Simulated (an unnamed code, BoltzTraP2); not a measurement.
**KAgBr2 (invented, alpha-NaFeO2 type): deformation potentials from strained cells**

What does a small strain do to the gap and valleys of KAgBr2 (invented, alpha-NaFeO2 type)? The cell was relaxed beforehand at this level; its volume lies 16.7 % under that of the starting entry.

Main program and level: unnamed code; DFT PBEsol, scalar-relativistic, plane waves, PAW.

### Step 1. The structure

The structure is trigonal, space group R-3m (No. 166). Conventional cell: a = 4.313 Å, b = 4.313 Å, c = 20.800 Å, α = 90.00°, β = 90.00°, γ = 120.00°. Nearest to K lie 6 Br at 3.21 Å. Nearest to Ag lie 6 Br at 2.88 Å. Nearest to Br lie 3 Ag at 2.88 Å and 3 K at 3.21 Å. Farther neighbours and most contacts between anions are not listed.

As a file:

```cif
data_structure
_symmetry_space_group_name_H-M 'R-3m:H'
_symmetry_Int_Tables_number 166
_cell_length_a 4.3126
_cell_length_b 4.3126
_cell_length_c 20.7996
_cell_angle_alpha 90.000
_cell_angle_beta 90.000
_cell_angle_gamma 120.000
_cell_volume 335.01
loop_
_atom_site_label
_atom_site_type_symbol
_atom_site_symmetry_multiplicity
_atom_site_Wyckoff_symbol
_atom_site_fract_x
_atom_site_fract_y
_atom_site_fract_z
_atom_site_occupancy
K1 K 3 a 0.00000 0.00000 0.00000 1
Ag1 Ag 3 b 0.66667 0.33333 0.83333 1
Br1 Br 6 c 0.33333 0.66667 0.90277 1
```

### Step 2. Tighter thresholds

The runs that follow take small differences, which need a base closer to rest than an ordinary relaxation gives.

Contents of input.yaml:

```yaml
crystal:
  lattice:
    - [2.1562992744, 1.2449401217, 6.9332062806]
    - [-2.1562992744, 1.2449401217, 6.9332062806]
    - [0.0, -2.4898797779, 6.9332063642]
  atoms:
    - { symbol: K, position: [1.0, 0.0, 0.0] }
    - { symbol: Ag, position: [0.5, 0.5, 0.5] }
    - { symbol: Br, position: [0.2360992909, 0.2360992909, 0.2360992909] }
    - { symbol: Br, position: [0.7639007091, 0.7639007091, 0.7639007091] }
kpoints:
  mp_grid: { grid: [9, 9, 9] }
hamiltonian:
  xc: pbesol
scf:
  occupations: { method: fixed }
output:
  forces: true
  stress: true
  eigenvalues: true
  write_density: true
  write_potential: true
  elf: true
  volumetric_format: npy
relax:
  adjacent_minimum: "off"
  f_tol: 0.001
  max_steps: 60
  cell: { stress_tol: 0.01 }
```

Run with:

```
$ dft run input.yaml --threads 2 --pin off --max-ram 5120MiB --backend cpu --events-out ev --progress --plain --runs-dir out
```

Numbers of over 12 decimals in the logs are rounded to 6 here.

The program printed:

```text
[...]
cell:  # Å, volume = 111.7402 Å³
    - [2.156930, 1.245304, 6.933407]
    - [-2.156930, 1.245304, 6.933407]
    - [0, -2.490608, 6.933407]
  atoms:
    - { symbol: K, position: [1.0, 5.551115123125783e-17, 0.0] }
    - { symbol: Ag, position: [0.5, 0.5, 0.500000] }
    - { symbol: Br, position: [0.236099, 0.236099, 0.236099] }
    - { symbol: Br, position: [0.763901, 0.763901, 0.763901] }
[key lines of the parts left out:]
SCF converged after 5 iterations
Free energy (F): -14515.115923 eV
Fermi energy:    4.938804 eV
P = ⅓ Tr σ = 0.0040 GPa (0.040 kbar)
```

Elapsed: 9.2 s, on 2 threads of AMD EPYC 9R45, shared host; peak memory 0.56 GiB; 18 s of CPU time.

Little changed from the start: no atom moved by 0.005 Å and no cell edge by 0.1 %.

Numbers from this step:

```
free energy                         : -14515.1159 eV
pressure                            : 0.004020 GPa
energy per atom                     : -3628.7790 eV
volume per atom                     : 27.94 Å³
VBM k                               : 0.4444, 0.4444, 0.4444
CBM k                               : 0, 0, 0
gap on the ground-state mesh        : 2.098 eV
direct gap on the ground-state mesh : 2.232 eV
```

### Step 3. Curvature at the band edges

Central differences along 13 directions give the curvature at each extremum. Two step lengths are used, which the caption names.

Contents of input.yaml:

```yaml
crystal:
  lattice:
    - [2.1569299004, 1.2453042138, 6.9334072481]
    - [-2.1569299004, 1.2453042138, 6.9334072481]
    - [0.0, -2.4906079621, 6.9334073317]
  atoms:
    - { symbol: K, position: [1.0, 0.0, 0.0] }
    - { symbol: Ag, position: [0.5, 0.5, 0.5] }
    - { symbol: Br, position: [0.2360985182, 0.2360985182, 0.2360985182] }
    - { symbol: Br, position: [0.7639014818, 0.7639014818, 0.7639014818] }
kpoints:
  mp_grid: { grid: [9, 9, 9] }
hamiltonian:
  xc: pbesol
scf:
  occupations: { method: gaussian, width: 0.01 }
  n_extra_bands: 10
output:
  eigenvalues: true
  eigenstates:
    kpoints:
      - [0.0, 0.0, 0.0]
      - [0.002746288, -0.002746288, 0.0]
      - [0.001585571, 0.001585571, -0.003171141]
      - [0.008827888, 0.008827888, 0.008827888]
      - [0.003063087, -0.000820751, -0.002242335]
      - [0.000820751, -0.003063087, 0.002242335]
      - [0.008184179, 0.00430034, 0.00624226]
      - [-0.00430034, -0.008184179, -0.00624226]
      [... 151 more points cut here ...]
checkpoint:
  read: start.run
  write: ck
  compress: false
  write_wavefunctions: false
  write_every: 100000
```

The program printed:

```text
Warning: checkpoint.read: basis.xc_grid differs: saved 2, current 1 (points along each axis for each point of the dense box; where the key is left out runs that use forces, runs that use the stress, dielectric runs by a finite field, finite-displacement phonons, runs of phonons.displacement_patterns under a GGA or a meta-GGA, phonons by method: dfpt, dielectric runs by the response, runs on support functions, runs on [...]
[...]
--- Band table (eV; the first three rows and the last of 85) ---
  k-point 0: bands = [... 17 lower, 3.5997, 3.8042, 4.8054, 4.8054, 7.0373, 9.4606, 11.0774, 12.0771, ... 6 higher]
  k-point 1: bands = [... 17 lower, 3.6072, 3.7745, 4.6882, 4.7865, 7.4771, 9.7357, 11.0599, 11.6459, ... 6 higher]
  k-point 2: bands = [... 17 lower, 3.5370, 3.6362, 4.4330, 4.7761, 8.3409, 10.1068, 10.7616, 11.5647, ... 6 higher]
  k-point 84: bands = [... 17 lower, 3.5112, 3.6885, 4.6899, 4.8764, 8.3591, 9.4762, 10.3968, 11.6066, ... 6 higher]
[key lines of the parts left out:]
SCF converged after 2 iterations
Free energy (F): -14515.115996 eV
Fermi energy:    5.988071 eV
```

The job ended after 6 s (2 threads; peak memory 0.57 GiB).

Numbers from this step:

- free energy: -14515.1160 eV
- gap: 2.095 eV
- least direct gap at the extrema: 2.232 eV

Principal masses from central differences at 0.008 and 0.03 1/Å; none where several bands meet, where no mass tensor could be fitted or where the gap at the point is too small for a parabola. Band extrema:

```csv
band,point,k1,k2,k3,valleys in the zone,degeneracy,E - E_VBM (eV),direct gap there (eV),m1 (m_e),m2 (m_e),m3 (m_e),DOS mass of one valley (m_e),conductivity mass (m_e),non-parabolicity (1/eV)
conduction,Γ,0,0,0,1,1,2.095,2.232,0.278,0.278,0.312,0.288,0.288,-
valence,T,-0.5,-0.5,-0.5,1,2,0,3.269,-,-,-,-,-,-
valence,L,0,0,-0.5,3,1,-0.0909,4.322,0.627,2.76,18.6,3.18,1.49,-
```

The refined gap is 2.095 eV, 4 meV under the value on the ground-state mesh, which misses an extremum.

### Step 4. Strained cell: uniform, +0.5 %

Uniform scaling of the cell gives the volume potentials and the stiffness against it.

The cell differs from the one that the last finished run ended in (a 7.367 → 7.404 Å, b 7.367 → 7.404 Å, c 7.367 → 7.404 Å).

Contents of input.yaml:

```yaml
crystal:
  lattice:
    - [2.1677145499, 1.2515307349, 6.9680742843]
    - [-2.1677145499, 1.2515307349, 6.9680742843]
    - [0.0, -2.5030610019, 6.9680743684]
  atoms:
    - { symbol: K, position: [1.0, 0.0, 0.0] }
    - { symbol: Ag, position: [0.5, 0.5, 0.5] }
    - { symbol: Br, position: [0.2360985182, 0.2360985182, 0.2360985182] }
    - { symbol: Br, position: [0.7639014818, 0.7639014818, 0.7639014818] }
kpoints:
  mp_grid: { grid: [6, 6, 6] }
hamiltonian:
  xc: pbesol
scf:
  occupations: { method: gaussian, width: 0.01 }
  n_extra_bands: 8
output:
  forces: true
  stress: true
  eigenvalues: true
  eigenstates: { kpoints: [[0.0, 0.0, 0.0], [0.5, 0.5, 0.5]] }
  write_potential: true
  volumetric_format: npy
relax:
  adjacent_minimum: "off"
  f_tol: 0.002
  max_steps: 30
```

The program printed:

```text
[...]
--- Relaxed structure (3 steps of the walk, 3 accepted, 0 SCFs on fresh bases) ---
  F+E_penalty+E_count = -14515.11358204 eV   max|allowed force component| = 6.916e-6 eV/Å
  atoms:
    - { symbol: K, position: [1.0, 5.551115123125783e-17, 0.0] }
    - { symbol: Ag, position: [0.5, 0.5, 0.500000] }
    - { symbol: Br, position: [0.235851, 0.235851, 0.235851] }
    - { symbol: Br, position: [0.764149, 0.764149, 0.764149] }
[key lines of the parts left out:]
SCF converged after 4 iterations
Free energy (F): -14515.113582 eV
Fermi energy:    5.807359 eV
P = ⅓ Tr σ = -0.4126 GPa (-4.126 kbar)
```

Elapsed: 3.7 s, on 2 threads; peak memory 0.47 GiB; 6.9 s of CPU time.

Relaxation path:

```csv
step,energy less that of the first step (eV),largest force component (eV/Å)
1,0.0000,0.0207
2,-0.0001,0.0031
3,-0.0001,0.0000
```

The run keeps the 12 symmetry operations that it works with, so distortions that break them were not tested.

The relaxed structure:

```
K Ag Br
1.0
     2.16771    1.25153    6.96807
    -2.16771    1.25153    6.96807
     0.00000   -2.50306    6.96807
K Ag Br
1 1 2
Direct
  0.00000 0.00000 0.00000
  0.50000 0.50000 0.50000
  0.23585 0.23585 0.23585
  0.76415 0.76415 0.76415
```

From the run's Fermi level; bands 1 to 21 are filled. Levels at the listed points:

```csv
k1,k2,k3,band 19 (eV),band 20 (eV),band 21 (eV),band 22 (eV),band 23 (eV),band 24 (eV)
0,0,0,-2.152,-1.167,-1.167,1.038,3.493,5.071
0.5,0.5,0.5,-2.491,-1.038,-1.038,2.19,3.144,4.344
```

The pressure is -0.41 GPa.

First to last step the energy falls by 0.000 eV; the largest move, 0.005 Å, is that of Br4 and 1 other atom alike.

### Step 5. Strained cell: uniform, -0.5 %

The opposite sign, so that central differences cancel the even orders.

The cell differs from the one that the last finished run ended in (a 7.404 → 7.330 Å, b 7.404 → 7.330 Å, c 7.404 → 7.330 Å).

Changes to input.yaml since step 4:

```diff
@@ -2,5 +2,5 @@
   lattice:
-    - [2.1677145499, 1.2515307349, 6.9680742843]
-    - [-2.1677145499, 1.2515307349, 6.9680742843]
-    - [0.0, -2.5030610019, 6.9680743684]
+    - [2.1461452509, 1.2390776927, 6.8987402119]
+    - [-2.1461452509, 1.2390776927, 6.8987402119]
+    - [0.0, -2.4781549223, 6.8987402951]
   atoms:
```

The program printed:

```text
[...]
Crystal: 4 atoms, lattice volume = 110.072 Å³
Basis set: ecut = 420 eV, 2147 PW (Γ), FFT grids on a1−a2, a2, −a2+a3, exchange–correlation on 60×100×60 points (8 copies of the dense FFT grid, shifted against one another)
Bands: 29, of which v1, the nominal top of the filled ones, is band 21 counted from 1 (20 counted from 0)
Symmetry: 12 space group operations
[...]
--- Relaxed structure (3 steps of the walk, 3 accepted, 0 SCFs on fresh bases) ---
  F+E_penalty+E_count = -14515.11336136 eV   max|allowed force component| = 8.974e-7 eV/Å
  atoms:
    - { symbol: K, position: [1.0, -5.551115123125783e-17, 0.0] }
    - { symbol: Ag, position: [0.500000, 0.500000, 0.500000] }
    - { symbol: Br, position: [0.236335, 0.236335, 0.236335] }
    - { symbol: Br, position: [0.763665, 0.763665, 0.763665] }
[key lines of the parts left out:]
SCF converged after 4 iterations
Free energy (F): -14515.113361 eV
Fermi energy:    6.177400 eV
P = ⅓ Tr σ = 0.4597 GPa (4.597 kbar)
```

It took 3.7 s on 2 threads; peak memory 0.47 GiB; 7 s of CPU time.

Hardly anything moved in the relaxation; the energy changed by under 0.2 meV an atom.

From the run's Fermi level; bands 1 to 21 are filled. Levels at the listed points:

```csv
k1,k2,k3,band 19 (eV),band 20 (eV),band 21 (eV),band 22 (eV),band 23 (eV),band 24 (eV)
0,0,0,-2.221,-1.203,-1.203,1.058,3.447,5.1
0.5,0.5,0.5,-2.584,-1.058,-1.058,2.254,3.136,4.34
```

The pressure is 0.46 GPa.

### Step 6. Strained cell: along x, +0.5 %

A stretch along x gives the potentials and stresses for that axis.

The cell differs from the one that the last finished run ended in (a 7.330 → 7.370 Å, b 7.330 → 7.370 Å, c 7.330 → 7.367 Å).

Changes to input.yaml since step 5:

```diff
@@ -2,5 +2,5 @@
   lattice:
-    - [2.1461452509, 1.2390776927, 6.8987402119]
-    - [-2.1461452509, 1.2390776927, 6.8987402119]
-    - [0.0, -2.4781549223, 6.8987402951]
+    - [2.1677145499, 1.2453042138, 6.9334072481]
+    - [-2.1677145499, 1.2453042138, 6.9334072481]
+    - [0.0, -2.4906079621, 6.9334073317]
   atoms:
```

The program printed:

```text
[...]
Crystal: 4 atoms, lattice volume = 112.299 Å³
Basis set: ecut = 420 eV, 2187 PW (Γ), FFT grids on a1−a2, a2, −a2+a3, exchange–correlation on 60×100×60 points (8 copies of the dense FFT grid, shifted against one another)
Bands: 29, of which v1, the nominal top of the filled ones, is band 21 counted from 1 (20 counted from 0)
Symmetry: 4 space group operations
[...]
--- Relaxed structure (4 steps of the walk, 4 accepted, 0 SCFs on fresh bases) ---
  F+E_penalty+E_count = -14515.11546215 eV   max|allowed force component| = 1.325e-3 eV/Å
  atoms:
    - { symbol: K, position: [1.000000, -1.1102230246251565e-16, 0.0] }
    - { symbol: Ag, position: [0.500000, 0.500000, 0.500000] }
    - { symbol: Br, position: [0.236839, 0.236839, 0.234383] }
    - { symbol: Br, position: [0.763161, 0.763161, 0.765617] }
[key lines of the parts left out:]
SCF converged after 5 iterations
Free energy (F): -14515.115462 eV
Fermi energy:    5.930875 eV
P = ⅓ Tr σ = -0.1414 GPa (-1.414 kbar)
```

Run time: 9.2 s. Hardware: 2 threads; peak memory 0.54 GiB; 18 s of CPU time.

Relaxation path:

```csv
step,energy less that of the first step (eV),largest force component (eV/Å)
1,0.0000,0.0083
2,0.0000,0.0050
3,-0.0001,0.0020
4,-0.0001,0.0013
```

The run keeps the 4 symmetry operations that it works with, so distortions that break them were not tested.

The relaxed structure:

```xyz
4
Lattice="2.1677 1.2453 6.9334 -2.1677 1.2453 6.9334 0.0000 -2.4906 6.9334" Properties=species:S:1:pos:R:3 pbc="T T T"
K     2.1677    1.2453    6.9334
Ag    0.0000    0.0000   10.4001
Br    0.0000    0.0061    4.9093
Br    0.0000   -0.0061   15.8909
```

From the run's Fermi level; bands 1 to 21 are filled. Levels at the listed points:

```csv
k1,k2,k3,band 19 (eV),band 20 (eV),band 21 (eV),band 22 (eV),band 23 (eV),band 24 (eV)
0,0,0,-2.172,-1.196,-1.174,1.039,3.471,5.094
0.5,0.5,0.5,-2.527,-1.061,-1.039,2.205,3.139,4.349
```

First to last step the energy falls by 0.000 eV; the largest move, 0.006 Å, is that of Br3 and 1 other atom alike.

### Step 7. Strained cell: along x, -0.5 %

The same strain reversed: the difference of the two runs gives the linear term.

The cell differs from the one that the last finished run ended in (γ 34.2 → 33.9°; other edges change by under 0.2 %).

Changes to input.yaml since step 6:

```diff
@@ -2,4 +2,4 @@
   lattice:
-    - [2.1677145499, 1.2453042138, 6.9334072481]
-    - [-2.1677145499, 1.2453042138, 6.9334072481]
+    - [2.1461452509, 1.2453042138, 6.9334072481]
+    - [-2.1461452509, 1.2453042138, 6.9334072481]
     - [0.0, -2.4906079621, 6.9334073317]
```

The program printed:

```text
[...]
Crystal: 4 atoms, lattice volume = 111.181 Å³
Basis set: ecut = 420 eV, 2159 PW (Γ), FFT grids on a1−a2, a2, −a2+a3, exchange–correlation on 60×100×60 points (8 copies of the dense FFT grid, shifted against one another)
Bands: 29, of which v1, the nominal top of the filled ones, is band 21 counted from 1 (20 counted from 0)
Symmetry: 4 space group operations
[...]
--- Relaxed structure (3 steps of the walk, 3 accepted, 0 SCFs on fresh bases) ---
  F+E_penalty+E_count = -14515.11538908 eV   max|allowed force component| = 1.692e-3 eV/Å
  atoms:
    - { symbol: K, position: [1.0, 0.0, 0.0] }
    - { symbol: Ag, position: [0.5, 0.5, 0.5] }
    - { symbol: Br, position: [0.235640, 0.235640, 0.237329] }
    - { symbol: Br, position: [0.764360, 0.764360, 0.762671] }
[key lines of the parts left out:]
SCF converged after 4 iterations
Free energy (F): -14515.115389 eV
Fermi energy:    6.059402 eV
P = ⅓ Tr σ = 0.1562 GPa (1.562 kbar)
```

Wall time 7 s (2 threads); peak memory 0.54 GiB.

Hardly anything moved in the relaxation; the energy changed by under 0.2 meV an atom.

From the run's Fermi level; bands 1 to 21 are filled. Levels at the listed points:

```csv
k1,k2,k3,band 19 (eV),band 20 (eV),band 21 (eV),band 22 (eV),band 23 (eV),band 24 (eV)
0,0,0,-2.209,-1.204,-1.186,1.046,3.46,5.072
0.5,0.5,0.5,-2.555,-1.065,-1.046,2.229,3.134,4.326
```

(Continued in part 2 of 2.)

[Launcher and loader lines and one remark on files are left out of these logs.]

[Logs are printed without paths, hosts, clocks, repeated set-up lines and the standing remarks that a program may print on its own settings, such as how far it seeks lower states.]

[Hosts, paths, dates, database ids (printed as entryN), source tags and the programs' standing remarks are cut or masked in the printed files.]
